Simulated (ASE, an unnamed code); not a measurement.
# Forces and charges in random wurtzite alloy of AlN and GaN (72 atoms), part 2 of 2

Wanted: forces, charges and levels of random wurtzite alloy of AlN and GaN (72 atoms).

unnamed code; Kohn-Sham DFT, PBEsol, PAW (set soft_2), plane waves.

The cell: 18 Ga, 36 N and 18 Al. The host structure and its lattice constant were typed by rule, without a check against the phase diagram. Only the Γ point is sampled, in a cell whose shortest periodic width is 8 Å.

So far: Set-up; Plane-wave single point.

### Step 2. Plane-wave single point (continued)

Electrostatic potential energy in the ac plane at fractional y = 0.000, with atoms of Ga and N and Al within 0.2 Å of it. With pseudopotentials it is smooth inside the atoms' cores, unlike the true potential.

Values in eV, 13 rows by 16 columns, each cell a mean:
```
-11  -1  11   9  -3  -2  -4   8  11   0 -11 -10   4  11   5  -9
-10   9  11  11   3 -14   3  11  11   9 -10  -4  11  11  11  -3
-36   2   5   6 -12 -37 -10   6   4   2 -36 -26   6   4   7 -25
  6   9   2   4   9   6   9   3   1   8   6   7   6   1   7   8
 10  11  10  10  11  10  11  10  10  11  10  10  11  10  11  11
 -7   3  10   9  -2  -9  -3   9  10   2  -8  -6   7  11   7  -5
-12  -6  10   8 -10 -12 -11   7  10  -6 -12 -12   2  11   2 -12
 -4   6  11  11   3  -5   3  11  11   7  -3  -1  10  12   9  -1
-29   6   9   9  -9 -34  -6  10   9   5 -31 -23   9  10   9 -23
-15   6   1   4   0 -17   1   4   2   6 -14  -9   6   1   6 -11
 12  10   7   8  11  12  11   8   7  10  12  11   9   7   9  11
  3   9  11  11   7   3   7  11  11   9   3   4  10  11  10   5
-12  -4  10   8  -5   0  -5   7  10  -4 -12 -12   2   9   3 -12
```
Columns run along a (9.5 Å; values clipped at the 3rd and 97th percentile), rows up along c (10.2 Å). Atoms in or near the plane, at fractional coordinates: Ga at (0.00, 0.00), N at (0.00, 0.31), Ga at (0.00, 0.50), N at (0.00, 0.81), Al at (0.34, 0.00), N at (0.33, 0.31), Ga at (0.33, 0.50), N at (0.33, 0.81), Ga at (0.67, 0.00), N at (0.67, 0.31), Ga at (0.67, 0.50), N at (0.67, 0.81).

Mean Löwdin charges: Al +1.09, Ga +0.75, N -0.87 e (they miss 0.40 % of the electrons, so they add up to more than the cell's charge). The charge on N changes by +0.067 e for each Ga neighbour that takes the place of another kind, on average. The largest share in the top eV of filled states is N p (92 % of the projected weight), and in the lowest eV of empty states N s (49 % of the projected weight).

### Step 3. Distances and neighbours

These statistics describe the geometry on which the runs were made.

Density 4.74 g/cm³, 10.92 Å³ an atom.

Pair distribution functions g(r), in bins of 0.2 Å:

```
r (Å)  total   N-N  N-Al  N-Ga  Al-Al  Al-Ga  Ga-Ga
 1.80   0.96  0.00  1.93  1.93   0.00   0.00   0.00
 2.00   3.75  0.00  7.50  7.50   0.00   0.00   0.00
 2.20   0.00  0.00  0.00  0.00   0.00   0.00   0.00
 2.40   0.00  0.00  0.00  0.00   0.00   0.00   0.00
 2.60   0.00  0.00  0.00  0.00   0.00   0.00   0.00
 2.80   0.00  0.00  0.00  0.00   0.00   0.00   0.00
 3.00   0.67  1.12  0.00  0.10   1.64   1.33   1.43
 3.20   5.07  9.48  0.87  0.77   9.57   8.69   9.72
 3.40   0.00  0.00  0.00  0.00   0.00   0.00   0.00
 3.60   1.81  0.00  3.69  3.55   0.00   0.00   0.00
 3.80   1.06  0.00  2.05  2.19   0.00   0.00   0.00
 4.00   0.00  0.00  0.00  0.00   0.00   0.00   0.00
 4.20   0.00  0.00  0.00  0.00   0.00   0.00   0.00
 4.40   2.55  2.63  2.41  2.54   2.46   2.80   2.45
 4.60   0.09  0.02  0.21  0.09   0.00   0.05   0.00
 4.80   1.62  0.00  3.24  3.26   0.00   0.00   0.00
 5.00   0.31  0.51  0.10  0.08   0.68   0.49   0.53
 5.20   0.07  0.17  0.00  0.00   0.07   0.11   0.22
 5.40   2.54  5.07  0.00  0.00   4.04   6.15   3.97
 5.60   0.11  0.21  0.00  0.03   0.13   0.22   0.19
 5.80   1.17  0.00  2.35  2.31   0.00   0.00   0.00
 6.00   1.83  2.92  0.73  0.73   3.03   2.81   3.02
 6.20   0.59  0.59  0.49  0.64   0.69   0.54   0.83
 6.40   0.73  0.72  0.83  0.69   0.77   0.62   0.63
 6.60   1.81  0.00  3.60  3.62   0.00   0.00   0.00
 6.80   0.28  0.00  0.57  0.55   0.00   0.00   0.00
 7.00   1.65  2.11  1.21  1.21   1.92   2.25   1.87
 7.20   0.14  0.00  0.24  0.27   0.04   0.02   0.08
```

Bonds by pair of elements; cutoffs follow the first minimum of g(r), held within bounds set by covalent radii, and pairs that aren't listed don't count as bonded:

```
pair A-B  cutoff (Å)  bonds  mean length (Å)  spread (Å)  shortest (Å)  B about A  A about B
    N-Al        2.38     72             1.92       0.027          1.85          2          4
    N-Ga        2.38     72             1.92       0.025          1.85          2          4
```

How many atoms have how many bonded neighbours:

```
element  mean   4
     Al     4  18
     Ga     4  18
      N     4  36
```

Bond angles (no mean is given where the spread exceeds 20°):

| angle | count | mean (°) | spread (°) |
| --- | --- | --- | --- |
| N-Al-N | 108 | 110 | 1.4 |
| N-Ga-N | 108 | 110 | 1.5 |
| Al-N-Ga | 102 | 109 | 1.5 |
| Al-N-Al | 57 | 110 | 1.3 |
| Ga-N-Ga | 57 | 109 | 1.5 |

Rings of the network by King's shortest-path rule, up to 12 atoms, one path for each pair of neighbours; H, halogens, alkali and alkaline-earth atoms are left out, and the last column divides by all other atoms, bonded or not:

| ring size (atoms) | rings | per network atom |
| --- | --- | --- |
| 6 | 142 | 1.97 |

First main peaks of g(r), for some of the pairs, lie near 3.14 Å (N-N), 1.92 Å (N-Al), 1.92 Å (N-Ga), 3.14 Å (Al-Al), 3.13 Å (Al-Ga) and 3.14 Å (Ga-Ga). With the cutoffs above, all Al atoms have 4, all Ga atoms have 4 and all N atoms have 4 bonded neighbours. The N-Al-N angle averages 110° with a spread of 1.4°. All rings counted have 6 atoms.

A closer look about N4, picked at random: 10 atoms, nearest first, numbered in the order of the input, with positions taken from that point.

| atom | x | y | z | distance (Å) | bonds | Löwdin charge (e) | Fx | Fy | Fz (eV/Å) |
| --- | --- | --- | --- | --- | --- | --- | --- | --- | --- |
| N4 | 0.00 | 0.00 | 0.00 | 0.00 | 4 | -0.87 | 1.33 | 0.46 | -0.46 |
| Ga67 | -1.54 | -0.94 | -0.61 | 1.90 | 4 | 0.76 | -0.09 | 0.09 | 0.15 |
| Al3 | 0.04 | 1.81 | -0.62 | 1.91 | 4 | 1.09 | -0.17 | 0.15 | 0.48 |
| Al19 | 1.59 | -0.92 | -0.56 | 1.92 | 4 | 1.08 | 0.05 | -0.23 | -0.51 |
| Ga5 | 0.04 | 0.00 | 1.93 | 1.93 | 4 | 0.76 | 0.01 | 0.02 | -0.01 |
| N70 | -1.51 | -0.93 | 2.52 | 3.08 | 4 | -0.80 | -0.48 | -0.80 | 0.35 |
| N66 | -1.53 | -0.86 | -2.53 | 3.08 | 4 | -0.74 | 0.05 | -1.04 | 0.00 |
| N52 | -3.09 | -0.03 | 0.03 | 3.09 | 4 | -0.80 | -1.30 | -0.01 | -0.47 |
| N2 | 0.02 | 1.83 | -2.53 | 3.12 | 4 | -0.94 | 0.44 | 0.99 | 0.11 |
| Ga1 | 0.04 | 0.00 | -3.13 | 3.13 | 4 | 0.75 | 0.30 | 0.00 | -0.47 |

The column of bonds counts only the pairs N-Al within 2.38 Å, N-Ga within 2.38 Å; other neighbours, such as metal atoms beside each other in a compound, aren't counted, and periodic images can show an atom twice.

### Step 4. Outcome

```json
{
 "free energy per atom": "-1257.1146 eV/atom",
 "density": "4.739 g/cm³",
 "pressure": "0.5983 GPa",
 "r.m.s. force component": "0.5407 eV/Å",
 "gap (highest filled to lowest empty level)": "2.828 eV",
 "wall time of the 1 DFT run": "5.4 s"
}
```

What this shows: Filled and empty levels are parted by 2.83 eV at Γ alone; the mesh holds the band edges only if they fold onto it, so the gap at this level can be narrower or closed, while semilocal functionals tend to narrow gaps against experiment. With the cutoffs above, all Al atoms have 4, all Ga atoms have 4 and all N atoms have 4 bonded neighbours.

Caveats: The geometry was built by rule, was displaced at random and isn't relaxed at this level: its force components are 0.54 eV/Å r.m.s.

Wall times in the study that this comes from, which may hold more runs than are used here (AlGaN2, 72 atoms), on shared hosts:

| program | run | level | k-mesh | cutoff | hardware | wall time |
| --- | --- | --- | --- | --- | --- | --- |
| ASE | building the cell | – | – | – | 1 thread of Intel Xeon at 2.80GHz (Skylake/Cascade Lake) | 2 s |
| unnamed code | SCF and DOS | PBEsol | 1×1×1 | 420 eV | 8 threads of Arm Neoverse V2 | 5.4 s |

[Logs are printed without paths, hosts, clocks, repeated set-up lines and the standing remarks that a program may print on its own settings, such as how far it seeks lower states.]

[Hosts, paths, dates, database ids (printed as entryN), source tags and the programs' standing remarks are cut or masked in the printed files.]
